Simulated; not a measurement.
# 2H-WSe2 on Zr(0001): work function and capacitance, part 3 of 6

Wanted: Δφ, ε and EOT of 2H-WSe2 on Zr(0001).

Plane-wave DFT, PBEsol-D3(BJ), built-in PAW.

So far, work function, upper face (eV): step 2 (the bare metal) 4.13; step 3 (7 atoms, units 1) 4.02.

## (7) Relaxing in the field, 7 atoms, units 1, field 0.1 V/Å

This step: plane-wave DFT, PBEsol-D3(BJ), built-in PAW.

Now the atoms may follow the field. A weak field makes forces of meV/Å to tens of meV/Å, so the force tolerance is set well below the usual one.

The input, input.yaml:

```yaml
crystal:
  lattice:
    - [3.32, 0.0, 0.0]
    - [-1.66, 2.8752043406, 0.0]
    - [0.0, 0.0, 32.3905940411]
  atoms:
    - { symbol: Zr, position: [0.3333333333, 0.6666666667, 0.2778584421] }
    - { symbol: Zr, position: [0.0, 0.0, 0.3555584281] }
    - { symbol: Zr, position: [0.3333333333, 0.6666666667, 0.4315278527] }
    - { symbol: Zr, position: [0.0, 0.0, 0.5060826241] }
    - { symbol: Se, position: [0.3333333333, 0.6666666667, 0.5650728176] }
    - { symbol: W, position: [0.0, 1.0, 0.6185561358] }
    - { symbol: Se, position: [0.3333333333, 0.6666666667, 0.6690151769] }
kpoints:
  mp_grid: { grid: [12, 12, 1] }
hamiltonian:
  xc: pbesol
  dispersion: d3bj
scf:
  occupations: { method: fermi_dirac, width: 0.1 }
  convergence: { dr2_threshold: 1.0e-10 }
efield:
  axis: 3
  dipole_correction: true
  ramp_position: 0.9129
  ramp_width: 0.1041
  amplitude: 0.1
relax:
  f_tol: 0.001
  max_steps: 60
  constraints: [{ sites: [0, 1] }]
output:
  write_potential: true
  write_density: true
  volumetric_format: npy
```

Run with:

```console
dft run input.yaml --threads 4 --pin off --max-ram 12288MiB --backend cpu --events-out ev --progress --plain --runs-dir out
```

Numbers of over 12 decimals in the logs are rounded to 6 here.

What it wrote:

```text
[...]
Crystal: 7 atoms, lattice volume = 309.190 Å³
Basis set: ecut = 420 eV, 6133 PW (Γ), exchange–correlation on 48×48×450 points (8 copies of the dense FFT grid, shifted against one another)
Bands: 57, of which v1, the nominal top of the filled ones, is band 47 counted from 1 (46 counted from 0)
Symmetry: 6 space group operations
[...]
k-points: 19 of 144 (time reversal used)
[...]
SCF iter   1: F=—  HF=-37627.087018 eV  |F-HF|=—  |Δ(HF+E_count)|=         —  Δρ=3.63e-2  dr2=1.14e2  ethr=3.10e-3  p=0.083 e·Å  D=4.84e-2 V/Å  ΔV_dip=-1.57 eV  dr2_dipole=5.78e0  V_vac-E_F(+/−)=7.88/6.61 eV  ⟨swp⟩=8.8  Hψ=4735  notcnv=0
[...]
SCF iter  15: F=-37623.241044 eV  HF=-37623.241044 eV  |F-HF|=1.31e-10  |Δ(HF+E_count)|=  2.18e-11  Δρ=4.61e-8  dr2=1.68e-11  ethr=1.00e-12  p=0.095 e·Å  D=5.54e-2 V/Å  ΔV_dip=-1.80 eV  dr2_dipole=3.82e-14  V_vac-E_F(+/−)=4.64/3.60 eV  ⟨swp⟩=8.1  Hψ=5705  notcnv=0
SCF 1 converged in 15 iterations: F = -37623.241044 eV  dr2 = 1.68e-11
[...]
relax step   1: F+E_penalty+E_count = -37623.24104419 eV  Δ(F+E_penalty+E_count) = +0.000e0 eV  max|allowed force component| = 8.764e-3 eV/Å  Δτ_max = 0.0000 Å  (15 SCF iters, accepted)
[...]
SCF iter   7: F=-37623.241046 eV  HF=-37623.241046 eV  |F-HF|=1.38e-10  |Δ(HF+E_count)|=  4.66e-10  Δρ=4.46e-8  dr2=1.48e-11  ethr=1.00e-12  p=0.095 e·Å  D=5.55e-2 V/Å  ΔV_dip=-1.80 eV  dr2_dipole=8.32e-13  V_vac-E_F(+/−)=4.64/3.60 eV  ⟨swp⟩=8.0  Hψ=5707  notcnv=0
SCF 2 converged in 7 iterations: F = -37623.241046 eV  dr2 = 1.48e-11
relax step   2: F+E_penalty+E_count = -37623.24104627 eV  Δ(F+E_penalty+E_count) = -2.082e-6 eV  max|allowed force component| = 3.866e-3 eV/Å  Δτ_max = 0.0009 Å  (7 SCF iters, accepted)
SCF iter   1: F=—  HF=-37623.241339 eV  |F-HF|=—  |Δ(HF+E_count)|=         —  Δρ=1.25e-5  dr2=6.47e-6  ethr=1.18e-7  p=0.095 e·Å  D=5.55e-2 V/Å  ΔV_dip=-1.80 eV  dr2_dipole=2.04e-6  V_vac-E_F(+/−)=4.64/3.60 eV  ⟨swp⟩=1.7  Hψ=1452  notcnv=0
[...]
SCF iter   6: F=-37623.241047 eV  HF=-37623.241047 eV  |F-HF|=2.76e-10  |Δ(HF+E_count)|=  2.18e-10  Δρ=6.41e-8  dr2=2.67e-11  ethr=1.00e-12  p=0.095 e·Å  D=5.55e-2 V/Å  ΔV_dip=-1.80 eV  dr2_dipole=6.11e-13  V_vac-E_F(+/−)=4.64/3.60 eV  ⟨swp⟩=8.8  Hψ=6003  notcnv=0
SCF 3 converged in 6 iterations: F = -37623.241047 eV  dr2 = 2.67e-11
relax step   3: F+E_penalty+E_count = -37623.24104699 eV  Δ(F+E_penalty+E_count) = -7.228e-7 eV  max|allowed force component| = 1.641e-4 eV/Å  Δτ_max = 0.0003 Å  (6 SCF iters, accepted)
[...]
the search or the solves at the SCF's close seem to have found levels that the self-consistency loop had missed (the run counts 1). By its estimate they hold 1.76e-9 electrons. The energies and the density leave them out; if the run goes on with those levels, later outputs use occupations computed again with them
[...]
SCF converged after 6 iterations
Free energy (F): -37623.241047 eV
[...]
Internal energy: -37623.007218 eV  (E = F + TS)
E sigma→0 (E₀):  -37623.124133 eV
Entropy (-TS):   -0.233829 eV (-33.404 meV/atom)
Fermi energy:    4.849650 eV
Dipole field:    D = 0.055468 V/Å  (p = 0.094778 e·Å, saw-weighted, corrected)
Work function:   not extracted (applied field tilts the vacuum); planar V_es + V_field profile in the machine report
[...]
--- Forces (eV/Å), atoms counted from 1 ---
  atom   1  Zr     0.00000000     0.00000000     0.79494520
  atom   2  Zr    -0.00000000    -0.00000000    -0.79503787
  atom   3  Zr    -0.00000000     0.00000000     0.00014970
  atom   4  Zr    -0.00000000    -0.00000000     0.00006461
  atom   5  Se    -0.00000000    -0.00000000    -0.00006616
  atom   6  W      0.00000000    -0.00000000    -0.00016409
  atom   7  Se     0.00000000    -0.00000000     0.00010545
  max |Σ_I F_I| component: 3.16e-6 eV/Å
--- Band table (eV; the first three rows and the last of 19) ---
  k-point 0: bands = [... 43 lower, 4.6193, 4.6193, 4.8401, 5.4425, 5.4425, 5.4991, 5.5854, 5.5854, ... 6 higher]
  k-point 1: bands = [... 43 lower, 4.6228, 4.7078, 4.7986, 5.2536, 5.3022, 5.4248, 5.5441, 5.7038, ... 6 higher]
  k-point 2: bands = [... 43 lower, 4.3243, 4.5644, 4.7657, 4.8669, 4.9445, 5.2380, 5.5075, 5.7232, ... 6 higher]
  k-point 18: bands = [... 43 lower, 3.6682, 4.0646, 4.2344, 4.8574, 4.9094, 4.9683, 4.9787, 5.1680, ... 6 higher]
--- Relaxed structure (3 steps of the walk, 3 accepted, 0 SCFs on fresh bases) ---
  F+E_penalty+E_count = -37623.24104699 eV   max|allowed force component| = 1.641e-4 eV/Å
  atoms:
    - { symbol: Zr, position: [0.333333, 0.666667, 0.2778584421] }
[...]
- { symbol: Zr, position: [0.333333, 0.666667, 0.431528] }
    - { symbol: Zr, position: [1.0578860901485513e-17, -5.135725556199065e-17, 0.506086] }
    - { symbol: Se, position: [0.333333, 0.666667, 0.565096] }
    - { symbol: W, position: [0.0, 1.000000, 0.618562] }
    - { symbol: Se, position: [0.333333, 0.666667, 0.669033] }
```

Wall time 31 s (4 threads of Arm Neoverse V1, shared host); peak memory 0.83 GiB; 2 min of CPU time.

No atom moved by 0.005 Å in the relaxation.

Numbers from this step:

- energy at zero smearing: -37623.1241 eV
- dipole along the normal: 0.09478 e·Å

The relaxation took 3 steps and lowered the energy by 2.8e-6 eV; the largest force on the free atoms ends at 1.6e-4 eV/Å.

The dipole is 0.0948 e·Å.

## (8) Relaxing in the field, 7 atoms, units 1, field -0.1 V/Å

The opposite sign, again from the field-free geometry; the difference of the two cancels what relaxes without a field.

Edit input.yaml of step 7 so:

```diff
@@ -26,3 +26,3 @@
   ramp_width: 0.1041
-  amplitude: 0.1
+  amplitude: -0.1
 relax:
```

What it wrote:

```text
[...]
Crystal: 7 atoms, lattice volume = 309.190 Å³
Basis set: ecut = 420 eV, 6133 PW (Γ), exchange–correlation on 48×48×450 points (8 copies of the dense FFT grid, shifted against one another)
Bands: 57, of which v1, the nominal top of the filled ones, is band 47 counted from 1 (46 counted from 0)
Symmetry: 6 space group operations
[...]
k-points: 19 of 144 (time reversal used)
[...]
SCF iter   1: F=—  HF=-37627.117957 eV  |F-HF|=—  |Δ(HF+E_count)|=         —  Δρ=3.63e-2  dr2=1.14e2  ethr=3.10e-3  p=-0.083 e·Å  D=-4.85e-2 V/Å  ΔV_dip=1.57 eV  dr2_dipole=5.68e0  V_vac-E_F(+/−)=6.60/7.89 eV  ⟨swp⟩=8.7  Hψ=4669  notcnv=0
[...]
SCF iter  15: F=-37623.239188 eV  HF=-37623.239188 eV  |F-HF|=2.91e-11  |Δ(HF+E_count)|=  1.16e-10  Δρ=4.25e-8  dr2=1.32e-11  ethr=1.00e-12  p=-0.076 e·Å  D=-4.45e-2 V/Å  ΔV_dip=1.44 eV  dr2_dipole=1.77e-15  V_vac-E_F(+/−)=3.34/4.76 eV  ⟨swp⟩=8.1  Hψ=5698  notcnv=0
SCF 1 converged in 15 iterations: F = -37623.239188 eV  dr2 = 1.32e-11
[...]
relax step   1: F+E_penalty+E_count = -37623.23918777 eV  Δ(F+E_penalty+E_count) = +0.000e0 eV  max|allowed force component| = 9.008e-3 eV/Å  Δτ_max = 0.0000 Å  (15 SCF iters, accepted)
[...]
SCF iter   6: F=-37623.239189 eV  HF=-37623.239189 eV  |F-HF|=2.76e-10  |Δ(HF+E_count)|=   1.53e-9  Δρ=1.07e-7  dr2=9.26e-11  ethr=1.00e-12  p=-0.076 e·Å  D=-4.46e-2 V/Å  ΔV_dip=1.44 eV  dr2_dipole=1.96e-11  V_vac-E_F(+/−)=3.35/4.76 eV  ⟨swp⟩=8.9  Hψ=6365  notcnv=0
SCF 2 converged in 6 iterations: F = -37623.239189 eV  dr2 = 9.26e-11
relax step   2: F+E_penalty+E_count = -37623.23918950 eV  Δ(F+E_penalty+E_count) = -1.730e-6 eV  max|allowed force component| = 4.574e-3 eV/Å  Δτ_max = 0.0010 Å  (6 SCF iters, accepted)
SCF iter   1: F=—  HF=-37623.239486 eV  |F-HF|=—  |Δ(HF+E_count)|=         —  Δρ=1.93e-5  dr2=1.95e-5  ethr=5.14e-8  p=-0.076 e·Å  D=-4.46e-2 V/Å  ΔV_dip=1.44 eV  dr2_dipole=1.73e-6  V_vac-E_F(+/−)=3.35/4.76 eV  ⟨swp⟩=2.3  Hψ=1786  notcnv=0
[...]
SCF iter   6: F=-37623.239190 eV  HF=-37623.239190 eV  |F-HF|=2.55e-10  |Δ(HF+E_count)|=   1.00e-9  Δρ=9.47e-8  dr2=9.17e-11  ethr=1.00e-12  p=-0.076 e·Å  D=-4.45e-2 V/Å  ΔV_dip=1.44 eV  dr2_dipole=2.50e-11  V_vac-E_F(+/−)=3.35/4.76 eV  ⟨swp⟩=6.8  Hψ=6535  notcnv=0
SCF 3 converged in 6 iterations: F = -37623.239190 eV  dr2 = 9.17e-11
relax step   3: F+E_penalty+E_count = -37623.23919034 eV  Δ(F+E_penalty+E_count) = -8.420e-7 eV  max|allowed force component| = 3.235e-4 eV/Å  Δτ_max = 0.0005 Å  (6 SCF iters, accepted)
[...]
SCF converged after 6 iterations
Free energy (F): -37623.239190 eV
[...]
Internal energy: -37623.005014 eV  (E = F + TS)
E sigma→0 (E₀):  -37623.122102 eV
Entropy (-TS):   -0.234177 eV (-33.454 meV/atom)
Fermi energy:    4.890190 eV
Dipole field:    D = -0.044543 V/Å  (p = -0.076110 e·Å, saw-weighted, corrected)
Work function:   not extracted (applied field tilts the vacuum); planar V_es + V_field profile in the machine report
[...]
--- Forces (eV/Å), atoms counted from 1 ---
  atom   1  Zr     0.00000000     0.00000000     0.79483166
  atom   2  Zr    -0.00000000    -0.00000000    -0.79479505
  atom   3  Zr    -0.00000000     0.00000000    -0.00020545
  atom   4  Zr    -0.00000000    -0.00000000    -0.00029167
  atom   5  Se    -0.00000000    -0.00000000     0.00032349
  atom   6  W      0.00000000    -0.00000000     0.00005063
  atom   7  Se     0.00000000    -0.00000000     0.00009141
  max |Σ_I F_I| component: 5.02e-6 eV/Å
--- Band table (eV; the first three rows and the last of 19) ---
  k-point 0: bands = [... 43 lower, 4.6553, 4.6553, 4.9176, 5.4828, 5.4828, 5.5387, 5.6243, 5.6243, ... 6 higher]
  k-point 1: bands = [... 43 lower, 4.6640, 4.7434, 4.8601, 5.2931, 5.3523, 5.4653, 5.5843, 5.7427, ... 6 higher]
  k-point 2: bands = [... 43 lower, 4.3665, 4.6093, 4.8071, 4.9016, 4.9890, 5.2854, 5.5433, 5.7632, ... 6 higher]
  k-point 18: bands = [... 43 lower, 3.7085, 4.1052, 4.2753, 4.8920, 4.9482, 5.0091, 5.0165, 5.2034, ... 6 higher]
--- Relaxed structure (3 steps of the walk, 3 accepted, 0 SCFs on fresh bases) ---
  F+E_penalty+E_count = -37623.23919034 eV   max|allowed force component| = 3.235e-4 eV/Å
  atoms:
    - { symbol: Zr, position: [0.333333, 0.666667, 0.2778584421] }
[...]
- { symbol: Zr, position: [0.333333, 0.666667, 0.431517] }
    - { symbol: Zr, position: [1.0547176784185599e-17, -5.135725556199065e-17, 0.506068] }
    - { symbol: Se, position: [0.333333, 0.666667, 0.565046] }
    - { symbol: W, position: [0.0, 1.000000, 0.618548] }
    - { symbol: Se, position: [0.333333, 0.666667, 0.668996] }
```

It took 30 s on 4 threads; peak memory 0.83 GiB.

Hardly anything moved in the relaxation; the energy changed by under 0.2 meV an atom.

Numbers from this step:

```
energy at zero smearing : -37623.1221 eV
dipole along the normal : -0.07611 e·Å
```

The relaxation took 3 steps and lowered the energy by 2.6e-6 eV; the largest force on the free atoms ends at 3.2e-4 eV/Å.

The dipole is -0.0761 e·Å.

## (9) Response with the atoms relaxed, 7 atoms, units 1

This step: plane-wave DFT, PBEsol-D3(BJ), built-in PAW; a film on a metal in a field, atoms relaxed.

The two relaxed runs give the static response.

This step gave:

* equivalent conductor thickness p/(ε₀AE): 16.20 Å
* vacuum-equivalent thickness: -1.113 Å

Local field over the applied field, running mean. From the potentials at -0.1 and 0.1 V/Å; running mean over 2.517 and then 6.84 Å. The local field over applied field by z:

z (Å), local field over applied field and a bar from the least value:
```
        5      0.729 ###########################
        6      0.586 ######################
        7      0.439 ################
        8      0.294 ###########
        9      0.160 ######
       10      0.052 ##
       11      0.000 
       12     -0.006 
       13      0.001 
       14      0.000 
       15      0.001 
       16     -0.001 
       17      0.006 
       18      0.011 #
       19      0.041 ##
       20      0.118 #####
       21      0.245 #########
       22      0.386 ##############
       23      0.532 ####################
       24      0.672 #########################
       25      0.807 ##############################
       26      0.747 ############################
```

From the metal's top layer to the film's top atom it is 5.3 Å, gap included. Seen from far outside, the potential is that of a bare conductor whose surface lies 1.11 Å over the top atom: the vacuum-equivalent thickness, -1.11 Å.

(Part 3 of 6 ends here.)

[Logs are printed without paths, hosts, clocks, repeated set-up lines and the standing remarks that a program may print on its own settings, such as how far it seeks lower states.]

[Hosts, paths, dates, database ids (printed as entryN), source tags and the programs' standing remarks are cut or masked in the printed files.]

[Maps of the electrostatic potential energy from the program leave out the sawtooth potential of an applied field or a dipole correction, so their vacuum need not be flat; planar profiles and work functions include it.]
